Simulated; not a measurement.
# B on Au(111): change of the work function, part 5 of 5

How does B on the fcc site change the work function of Au(111) as the layer fills?

Plane-wave DFT, PBE, built-in PAW (the session's first sound run).

So far, work function, upper face (eV): step 2 (the clean slab) 5.16; step 5 (adsorbate added, k-mesh 6×6×1, coverage 0.5 ML) 4.56; step 6 (adsorbate added, k-mesh 12×12×1, coverage 1 ML) 5.62; step 8 (the slab at 0.25 ML, atoms frozen) 5.14; step 9 (the substrate of the 0.25 ML cell alone) 5.18.

### Step 10. The adsorbate layer of the 0.25 ML cell alone

System of this step: B/Au(111), adsorbate layer alone, atoms held. The cell holds 1 atom: 1 B. Cell: a = 5.770 Å, b = 5.770 Å, c = 26.729 Å, α = 90.0°, β = 90.0°, γ = 60.0°. Vacuum lies along c.

The third part; a free layer of atoms may carry a moment, so spin is on.

Contents of input.yaml:

```yaml
crystal:
  lattice:
    - [5.7699913344, 0.0, 0.0]
    - [2.8849956672, 4.9969590752, 0.0]
    - [0.0, 0.0, 26.7293090083]
  atoms:
    - { symbol: B, position: [0.1666666667, 0.1666666667, 0.6522677076], spin: 1.0 }
magnetization:
  spin_polarized: true
kpoints:
  mp_grid: { grid: [6, 6, 1] }
hamiltonian:
  xc: pbe
scf:
  occupations: { method: fermi_dirac, width: 0.1 }
  convergence: { dr2_threshold: 1.0e-08 }
efield:
  axis: 3
  dipole_correction: true
  ramp_position: 0.97
  ramp_width: 0.06
output:
  write_potential: true
  write_density: true
  volumetric_format: npy
```

Run with:

```
dft run input.yaml --threads 4 --pin off --max-ram 12288MiB --backend cpu --events-out ev --progress --plain --runs-dir out
```

Numbers of over 12 decimals in the logs are rounded to 6 here.

What it wrote:

```text
[...]
Crystal: 1 atoms, lattice volume = 770.670 Å³
Basis set: ecut = 420 eV, 15125 PW (Γ)
Bands: 6, of which v1, the nominal top of the filled ones, is band 2 counted from 1 (1 counted from 0)
Symmetry: 12 space group operations
k-points: 7 of 36
[...]
Starting moments: Σ|m| = 1 μB on 1 of 1 site
[...]
SCF iter   7: F=—  HF=-149.698195 eV  |F-HF|=—  |Δ(HF+E_count)|=   3.52e-4  Δρ=2.46e-4 (↑2.46e-4 ↓7.19e-5)  dr2=3.01e-4  dr2_m=1.46e-4  M=1.000 μB ∫|m|=1.000 μB  β_m=1.20  ethr=1.42e-6  p=0.000 e·Å  D=2.16e-7 V/Å  ΔV_dip=-0.00 eV  dr2_dipole=3.46e-16  V_vac-E_F(+/−)=4.13/4.13 eV  ⟨swp⟩=2.5  Hψ=112  notcnv=0
[...]
spin-set hold released at iteration 7 (site moments contracting): the magnetisation degrees of freedom join the quasi-Newton model from the next iteration; the mixer history was flushed
SCF iter   8: F=—  HF=-149.699154 eV  |F-HF|=—  |Δ(HF+E_count)|=   9.60e-4  Δρ=5.06e-4 (↑5.06e-4 ↓7.52e-5)  dr2=2.10e-3  dr2_m=3.29e-4  M=1.000 μB ∫|m|=1.000 μB  β_m=1.20  ethr=1.42e-6  p=0.000 e·Å  D=2.20e-7 V/Å  ΔV_dip=-0.00 eV  dr2_dipole=1.28e-14  V_vac-E_F(+/−)=4.13/4.13 eV  ⟨swp⟩=3.0  Hψ=135  notcnv=0  κ⁻¹=1.0e0(r=1)
density mixer auto → broyden: no gap read (density of states about μ 2.42 of a free-electron gas's, 8 screened modes)
SCF iter   9: F=—  HF=-149.698401 eV  |F-HF|=—  |Δ(HF+E_count)|=   7.54e-4  Δρ=2.74e-4 (↑2.74e-4 ↓1.39e-5)  dr2=4.76e-4  dr2_m=1.31e-4  M=1.000 μB ∫|m|=1.000 μB  β_m=1.20  ethr=1.42e-6  p=0.000 e·Å  D=2.06e-7 V/Å  ΔV_dip=-0.00 eV  dr2_dipole=2.48e-13  V_vac-E_F(+/−)=4.13/4.13 eV  ⟨swp⟩=2.6  Hψ=130  notcnv=0  κ⁻¹=1.0e0(r=1)
[...]
SCF iter  29: F=-149.707857 eV  HF=-149.707857 eV  |F-HF|=1.02e-8  |Δ(HF+E_count)|=   6.89e-8  Δρ=3.44e-7 (↑3.44e-7 ↓1.02e-7)  dr2=1.70e-9  dr2_m=2.12e-10  M=0.999 μB ∫|m|=1.000 μB  ethr=3.33e-10  p=0.000 e·Å  D=8.34e-8 V/Å  ΔV_dip=-0.00 eV  dr2_dipole=2.45e-16  V_vac-E_F(+/−)=4.00/4.00 eV  ⟨swp⟩=2.7  Hψ=412  notcnv=0
SCF 1 converged in 29 iterations: F = -149.707857 eV  dr2 = 1.70e-9
[...]
at 7 of the mixer's solves, the last at iteration 20, it left a direction of its history that read negative out of its fit and stepped the other way along it
[...]
this state was not tested for a lower state beside it, because the mixer in use, unlike msr1, does not test its closes by its own steps (another_mixer; see scf.mixing.algorithm and scf.lower_state_search)
SCF converged after 29 iterations
Magnetization: 0.9987 μB (1.9994 up, 1.0006 down)
Absolute magnetization: 0.9998 μB (∫|ρ↑−ρ↓|, with the PAW one-centre terms)
[...]
Per-site moments (μB) at R_I (Å): [(0.961829, 2.380121)]
Free energy (F): -149.707857 eV
[...]
Internal energy: -149.575310 eV  (E = F + TS)
E sigma→0 (E₀):  -149.641583 eV
Entropy (-TS):   -0.132547 eV (-132.547 meV/atom)
Fermi energy:    -3.852529 eV
Dipole field:    D = 0.000000 V/Å  (p = 0.000000 e·Å, saw-weighted, corrected)
Work function:   Φ+ = 4.0015 eV   Φ− = 4.0015 eV
[...]
--- Band table (eV; the first three rows and the last of 14) ---
[...]
```

Elapsed: 6.3 s, on 4 threads of Arm Neoverse V1, shared host; peak memory 0.81 GiB.

Numbers from this step:

- energy at zero smearing: -149.6416 eV
- total moment: 0.9987 μB
- site moments: 0.9618 μB
- work function, upper face: 4.002 eV
- dipole along the normal: 4.01e-7 e·Å

Site moment by atom:

```
atom  site moment (μB)
  B1             0.962
```

The free layer carries a moment of 1.0 μB a cell.

### Step 11. Where the charge went at 0.25 ML

This step: plane-wave DFT, PBE, built-in PAW; density difference on adsorption.

The densities of the parts are taken from that of the whole and averaged over planes; the first moment of what is left gives the step in the potential.

This step gave:

```yaml
largest_charge_moved: 0.002824 e/Å²
potential_step_from_the_moved_charge: -0.1272 eV
```

The electron density difference oscillates, so the rows of the table below give means over windows of 1 Å about each position, cut where the curve ends. Its maxima inside the range that stand out by 2 % of the span (Å: e/Å³): 9.1: 3.6e-4, 9.8: 7.8e-4, 10.8: 2.4e-4, 12.6: 4.0e-4, 13.8: 0.00129, 14.7: 0.00393, 16.5: 0.00213, 17.2: 0.00518. Its minima: 9.4: 4.7e-5, 10.5: -4.1e-4, 11.3: -0.00200, 13.4: -5.5e-4, 14.1: 4.7e-4, 15.9: -0.00770, 16.8: -1.2e-4, 18.1: -1.0e-3.

Planar mean, whole system less its parts. The electron density difference by z; means over each step:

z (Å), electron density difference (e/Å³) and a bar from the least value:
```
        4    0.00000 ###################
        5    0.00000 ###################
        6   -0.00001 ###################
        7   -0.00003 ###################
        8    0.00003 ###################
        9    0.00013 ####################
       10    0.00026 ####################
       11   -0.00067 ################
       12   -0.00005 ###################
       13    0.00003 ###################
       14    0.00098 #######################
       15    0.00155 ##########################
       16   -0.00431 
       17    0.00249 ##############################
       18   -0.00022 ##################
       19   -0.00015 ##################
       20   -0.00001 ###################
       21    0.00000 ###################
       22    0.00000 ###################
```

Planar mean, whole system less its parts. Table of electrons moved below z by z:

z (Å), electrons moved below z (e/Å²) and a bar from the least value:
```
        4    0.00000 ###########
        5    0.00000 ###########
        6    0.00000 ###########
        7   -0.00003 ###########
        8   -0.00002 ###########
        9    0.00005 ############
       10    0.00045 ##############
       11    0.00035 ##############
       12   -0.00045 ########
       13   -0.00018 ##########
       14    0.00013 ############
       15    0.00262 ##############################
       16   -0.00158 
       17   -0.00130 ##
       18    0.00051 ###############
       19    0.00003 ###########
       20    0.00001 ###########
       21    0.00000 ###########
       22    0.00000 ###########
       23    0.00000 ###########
```

### Step 12. The same run with other settings

This step: plane-wave DFT, PBE, built-in PAW, but for the change named below.

System of this step: BAu4 (B/Au(111)). The cell holds 5 atoms: 4 Au and 1 B. Cell: a = 2.885 Å, b = 2.885 Å, c = 26.729 Å, α = 90.0°, β = 90.0°, γ = 60.0°. Vacuum lies along c.

A run with a changed input: it repeats the earlier run at 1 ML with hamiltonian.dispersion to d4 and scf.mixing.preconditioner to kerker.

Contents of input.yaml:

```yaml
crystal:
  lattice:
    - [2.8849956672, 0.0, 0.0]
    - [1.4424978336, 2.4984795376, 0.0]
    - [0.0, 0.0, 26.7293090083]
  atoms:
    - { symbol: Au, position: [0.0, 0.0, 0.3367090409] }
    - { symbol: Au, position: [0.3333333333, 0.3333333333, 0.4248366127] }
    - { symbol: Au, position: [0.6666666667, 0.6666666667, 0.5160101482] }
    - { symbol: Au, position: [0.0, 0.0, 0.6095215355] }
    - { symbol: B, position: [0.3333333333, 0.3333333333, 0.6632909591] }
kpoints:
  mp_grid: { grid: [12, 12, 1] }
hamiltonian:
  xc: pbe
  dispersion: d4
scf:
  occupations: { method: fermi_dirac, width: 0.1 }
  convergence: { dr2_threshold: 1.0e-08 }
  mixing: { preconditioner: kerker }
efield:
  axis: 3
  dipole_correction: true
  ramp_position: 0.97
  ramp_width: 0.06
relax:
  f_tol: 0.02
  max_steps: 60
  constraints: [{ sites: [0, 1] }]
output:
  bader: true
  write_potential: true
  write_density: true
  volumetric_format: npy
```

What it wrote:

```text
[...]
Crystal: 5 atoms, lattice volume = 192.668 Å³
Basis set: ecut = 420 eV, 3761 PW (Γ), exchange–correlation on 40×40×360 points (8 copies of the dense FFT grid, shifted against one another)
Bands: 48, of which v1, the nominal top of the filled ones, is band 40 counted from 1 (39 counted from 0)
Symmetry: 6 space group operations
[...]
k-points: 19 of 144 (time reversal used)
[...]
SCF iter   1: F=—  HF=-52752.072199 eV  |F-HF|=—  |Δ(HF+E_count)|=         —  Δρ=3.76e-3  dr2=1.80e-1  ethr=1.77e-3  p=-0.036 e·Å  D=-3.34e-2 V/Å  ΔV_dip=0.89 eV  dr2_dipole=3.88e-3  V_vac-E_F(+/−)=5.60/4.71 eV  ⟨swp⟩=9.1  Hψ=4152  notcnv=0  defer=9
[...]
SCF iter  48: F=-52752.069760 eV  HF=-52752.069760 eV  |F-HF|=9.14e-7  |Δ(HF+E_count)|=   3.59e-7  Δρ=7.53e-7  dr2=5.10e-9  ethr=1.27e-11  p=-0.023 e·Å  D=-2.15e-2 V/Å  ΔV_dip=0.57 eV  dr2_dipole=1.67e-9  V_vac-E_F(+/−)=5.69/5.12 eV  ⟨swp⟩=7.9  Hψ=5732  notcnv=0
SCF 1 converged in 48 iterations: F = -52752.069760 eV  dr2 = 5.10e-9
[...]
relax step   1: F+E_penalty+E_count = -52752.06976046 eV  Δ(F+E_penalty+E_count) = +0.000e0 eV  max|allowed force component| = 1.723e-1 eV/Å  Δτ_max = 0.0000 Å  (48 SCF iters, accepted)
[...]
SCF iter  41: F=-52752.071919 eV  HF=-52752.071918 eV  |F-HF|=7.02e-7  |Δ(HF+E_count)|=   6.45e-8  Δρ=1.02e-6  dr2=9.22e-9  ethr=1.27e-11  p=-0.021 e·Å  D=-2.02e-2 V/Å  ΔV_dip=0.54 eV  dr2_dipole=8.05e-9  V_vac-E_F(+/−)=5.64/5.10 eV  ⟨swp⟩=10.3  Hψ=6241  notcnv=0
SCF 2 converged in 41 iterations: F = -52752.071919 eV  dr2 = 9.22e-9
relax step   2: F+E_penalty+E_count = -52752.07191913 eV  Δ(F+E_penalty+E_count) = -2.159e-3 eV  max|allowed force component| = 2.892e-1 eV/Å  Δτ_max = 0.1945 Å  (41 SCF iters, accepted)
SCF iter   1: F=—  HF=-52752.090944 eV  |F-HF|=—  |Δ(HF+E_count)|=         —  Δρ=4.67e-3  dr2=6.35e-2  ethr=5.52e-4  p=-0.021 e·Å  D=-2.02e-2 V/Å  ΔV_dip=0.54 eV  dr2_dipole=1.03e-2  V_vac-E_F(+/−)=5.64/5.10 eV  ⟨swp⟩=4.5  Hψ=2305  notcnv=0  defer=22
[...]
SCF iter  23: F=-52752.080605 eV  HF=-52752.080605 eV  |F-HF|=3.13e-7  |Δ(HF+E_count)|=   8.33e-8  Δρ=7.47e-7  dr2=6.71e-9  ethr=1.27e-11  p=-0.021 e·Å  D=-1.94e-2 V/Å  ΔV_dip=0.52 eV  dr2_dipole=1.46e-10  V_vac-E_F(+/−)=5.63/5.11 eV  ⟨swp⟩=9.5  Hψ=5793  notcnv=0
SCF 3 converged in 23 iterations: F = -52752.080605 eV  dr2 = 6.71e-9
relax step   3: F+E_penalty+E_count = -52752.08060534 eV  Δ(F+E_penalty+E_count) = -8.686e-3 eV  max|allowed force component| = 1.079e-1 eV/Å  Δτ_max = 0.0815 Å  (23 SCF iters, accepted)
SCF iter   1: F=—  HF=-52752.083195 eV  |F-HF|=—  |Δ(HF+E_count)|=         —  Δρ=1.30e-3  dr2=1.06e-2  ethr=4.31e-5  p=-0.021 e·Å  D=-1.94e-2 V/Å  ΔV_dip=0.52 eV  dr2_dipole=3.71e-3  V_vac-E_F(+/−)=5.62/5.10 eV  ⟨swp⟩=2.3  Hψ=1802  notcnv=0  defer=27
[...]
SCF iter  40: F=-52752.082016 eV  HF=-52752.082016 eV  |F-HF|=4.90e-7  |Δ(HF+E_count)|=   2.52e-7  Δρ=5.56e-7  dr2=2.91e-9  ethr=1.27e-11  p=-0.018 e·Å  D=-1.67e-2 V/Å  ΔV_dip=0.45 eV  dr2_dipole=7.07e-12  V_vac-E_F(+/−)=5.57/5.12 eV  ⟨swp⟩=8.1  Hψ=6108  notcnv=0
SCF 4 converged in 40 iterations: F = -52752.082016 eV  dr2 = 2.91e-9
[...]
relax step   4: F+E_penalty+E_count = -52752.08201616 eV  Δ(F+E_penalty+E_count) = -1.411e-3 eV  max|allowed force component| = 1.973e-2 eV/Å  Δτ_max = 0.0245 Å  (40 SCF iters, accepted)
[...]
SCF converged after 40 iterations
Stability not checked: this state was not tested for a lower state beside it, because the mixer in use, unlike msr1, does not test its closes by its own steps (another_mixer; see scf.mixing.algorithm and scf.lower_state_search)
Free energy (F): -52752.082016 eV
[...]
Internal energy: -52752.002912 eV  (E = F + TS)
E sigma→0 (E₀):  -52752.042464 eV
Entropy (-TS):   -0.079104 eV (-15.821 meV/atom)
Fermi energy:    4.557259 eV
Dipole field:    D = -0.016740 V/Å  (p = -0.017824 e·Å, saw-weighted, corrected)
Work function:   Φ+ = 5.5681 eV   Φ− = 5.1207 eV
[...]
--- Forces (eV/Å), atoms counted from 1 ---
  atom   1  Au    -0.00000000     0.00000000    -0.30876499
  atom   2  Au     0.00000000    -0.00000000     0.31197481
  atom   3  Au     0.00000000     0.00000000    -0.00628187
  atom   4  Au    -0.00000000    -0.00000000    -0.01665596
  atom   5  B      0.00000000    -0.00000000     0.01972553
  max |Σ_I F_I| component: 2.47e-6 eV/Å
--- Band table (eV; the first three rows and the last of 19) ---
  k-point 0: bands = [... 36 lower, 1.8040, 1.8040, 2.4246, 2.4246, 3.6016, 4.4998, 8.9326, 9.7318, ... 4 higher]
  k-point 1: bands = [... 36 lower, 1.8067, 1.8911, 2.3774, 2.4313, 3.8817, 4.9579, 9.0327, 9.6454, ... 4 higher]
  k-point 2: bands = [... 36 lower, 1.7439, 1.7995, 2.4453, 2.8815, 4.3425, 6.0064, 8.7850, 9.3572, ... 4 higher]
  k-point 18: bands = [... 36 lower, 2.6765, 3.8173, 4.7020, 6.9818, 7.5357, 7.6566, 7.6714, 8.4198, ... 4 higher]
--- Relaxed structure (4 steps of the walk, 4 accepted, 0 SCFs on fresh bases) ---
  F+E_penalty+E_count = -52752.08201616 eV   max|allowed force component| = 1.973e-2 eV/Å
  atoms:
[...]
- { symbol: Au, position: [0.333333, 0.333333, 0.4248366127] }
    - { symbol: Au, position: [0.666667, 0.666667, 0.514121] }
    - { symbol: Au, position: [-1.959533946411088e-17, -1.48029736614532e-17, 0.606027] }
    - { symbol: B, position: [0.333333, 0.333333, 0.657684] }
--- Bader charges: 5 sites ---
  site symbol  charge [e]  shift [e]
     0     Au     -0.0258     0.0000
     1     Au      0.0234     0.0000
     2     Au     -0.0606     0.0000
     3     Au     -0.2721     0.0037
     4      B      0.3352     0.0037
  estimated error of the sums over rays = 3.0e-4 e
```

Elapsed: 54 s, on 4 threads; peak memory 0.59 GiB; 3.5 min of CPU time.

Step by step:

```
step  energy less that of the first step (eV)  largest force component (eV/Å)
   1                                   0.0000                          0.1723
   2                                  -0.0022                          0.2892
   3                                  -0.0108                          0.1079
   4                                  -0.0123                          0.0197
```

The run keeps the 6 symmetry operations that it works with, so distortions that break them were not tested.

The atoms that moved most (Å):

```
atom     dx     dy      dz  length
  B5  0.000  0.000  -0.150   0.150
 Au4  0.000  0.000  -0.093   0.093
 Au3  0.000  0.000  -0.050   0.050
```

The relaxed structure:

```xyz
5
Lattice="2.8850 0.0000 0.0000 1.4425 2.4985 0.0000 0.0000 0.0000 26.7293" Properties=species:S:1:pos:R:3
Au    0.0000    0.0000    9.0000
Au    1.4425    0.8328   11.3556
Au    2.8850    1.6657   13.7421
Au    0.0000    0.0000   16.1987
B     1.4425    0.8328   17.5794
```

This step gave:

- energy at zero smearing: -52752.0425 eV
- work function, upper face: 5.568 eV
- work function, lower face: 5.121 eV
- dipole along the normal: -0.01782 e·Å
- step between the vacuum levels: 0.4474 eV

```
                      quantity  this run  earlier run  difference
work function, upper face (eV)     5.568        5.618      -0.050
work function, lower face (eV)     5.121        5.133      -0.013
 dipole along the normal (e·Å)  -0.01782     -0.01930      0.0015
```

What moves beyond 0.01 in its unit (for the dipole 0.5 % and 5e-5 e·Å): dipole along the normal (+0.00148 e·Å), work function, upper face (-0.0499 eV) and work function, lower face (-0.0128 eV).

### Step 13. A changed input

This step: plane-wave DFT, PBE, built-in PAW.

System of this step: Au(111). The cell holds 4 atoms: 4 Au. Its edges and angles: a = 2.885 Å, b = 2.885 Å, c = 25.067 Å, α = 90.0°, β = 90.0°, γ = 60.0°. Vacuum lies along c.

An input spoilt on purpose, to show how the run answers: it repeats the earlier run at 0 ML with efield.axis from 3 to 1, and scf.max_iter set to 50.

Contents of input.yaml:

```yaml
crystal:
  lattice:
    - [2.8849956672, 0.0, 0.0]
    - [1.4424978336, 2.4984795376, 0.0]
    - [0.0, 0.0, 25.0667672949]
  atoms:
    - { symbol: Au, position: [0.0, 0.0, 0.3590411118] }
    - { symbol: Au, position: [0.3333333333, 0.3333333333, 0.4530137039] }
    - { symbol: Au, position: [0.6666666667, 0.6666666667, 0.5469862961] }
    - { symbol: Au, position: [0.0, 0.0, 0.6409588882] }
kpoints:
  mp_grid: { grid: [12, 12, 1] }
hamiltonian:
  xc: pbe
scf:
  occupations: { method: fermi_dirac, width: 0.1 }
  convergence: { dr2_threshold: 1.0e-08 }
  max_iter: 50
efield:
  axis: 1
  dipole_correction: true
  ramp_position: 0.97
  ramp_width: 0.06
relax:
  f_tol: 0.02
  max_steps: 60
  constraints: [{ sites: [0, 1] }]
output:
  write_potential: true
  write_density: true
  volumetric_format: npy
```

What it wrote:

```text
The last accepted step is kept in <dir> (removed where the run ends without a failure and the disk answers)
Engine: dft, aarch64-unknown-linux-gnu
Pseudopotentials: kind: paw
Pseudopotential: Au, paw, valence charge 19, recommended cutoff 420 eV (normal), Au.paw
Functional definition: PBE
  parameter kappa = 0.804
  parameter beta = 0.066725
  exchange = pbe_x(kappa = kappa, mu = beta*pi^2/3)
  correlation = pbe_c(beta = beta)
Crystal: 4 atoms, lattice volume = 180.684 Å³
Basis set: ecut = 420 eV, 3551 PW (Γ), exchange–correlation on 40×40×360 points (8 copies of the dense FFT grid, shifted against one another)
Bands: 46, of which v1, the nominal top of the filled ones, is band 38 counted from 1 (37 counted from 0)
Symmetry: 2 space group operations
k-points: 43 of 144 (time reversal used)
Non-local potential: Au, projectors of the file, l = 0: 3, l = 1: 2, l = 2: 2, l = 3: 1
PAW form: soft (Blöchl's): semilocal exchange-correlation on the pseudo side does not see the compensation charge
PAW one-centre angular grid: Au, 590 points (default); XC on 64 Gauss nodes
Initial density: superposition of atomic densities (neutral atoms: chi_scale 0, normalization atom), corrected by the library's trained network
Initial wavefunctions: pseudopotential atomic-orbital guess
Functional: x = pbe(κ = 0.804, μ = 0.219515), c = pbe(β = 0.066725)
Error: efield: ion 0 (Au) at fractional coordinate 0.0000 along the field axis lies inside the sawtooth ramp with 2 of the planes that the density is read on at each end, [0.8700, 0.1300] — the ramp must sit in vacuum (an ion there feels the fictitious reversed slope); set or move the ramp (efield.ramp_position / ramp_width) or move the geometry
```

Elapsed: 0.21 s, on 4 threads; peak memory 0.38 GiB.

The program refused the input before any cycle.

The program's message: “Error: efield: ion 0 (Au) at fractional coordinate 0.0000 along the field axis lies inside the sawtooth ramp with 2 of the planes that the density is read on at each end, [0.8700, 0.1300] — the ramp m …”

The fault put into the input: the field along an axis without vacuum.

### Step 14. Results

- work function of the clean face: 5.16 eV
- work function at 0.11 ML: 5.19 eV
- work function at 0.25 ML: 5.14 eV
- work function at 0.5 ML: 4.56 eV
- work function at 1 ML: 5.62 eV
- dipole per adsorbate at 0.11 ML, positive end outwards: 0.09 D
- step of the potential from the moved charge at 0.25 ML, upper less lower side, atoms held: -0.127 eV

What this shows: At the lowest coverage B changes the work function of Au(111) by under 0.15 eV, within the error of so thin a slab; the largest change, -0.60 eV, comes at higher coverage. The work function passes a minimum near 0.5 ML among the coverages run and rises again. At some coverage the adsorbate ends level with or under the highest substrate atom. The slab has 4 layers, at the tabulated experimental lattice constant, one starting site was run, and quantum-size effects of a slab this thin can reach one or two tenths of an eV.

[Logs are printed without paths, hosts, clocks, repeated set-up lines and the standing remarks that a program may print on its own settings, such as how far it seeks lower states.]

[Hosts, paths, dates, database ids (printed as entryN), source tags and the programs' standing remarks are cut or masked in the printed files.]

[Maps of the electrostatic potential energy from the program leave out the sawtooth potential of an applied field or a dipole correction, so their vacuum need not be flat; planar profiles and work functions include it.]
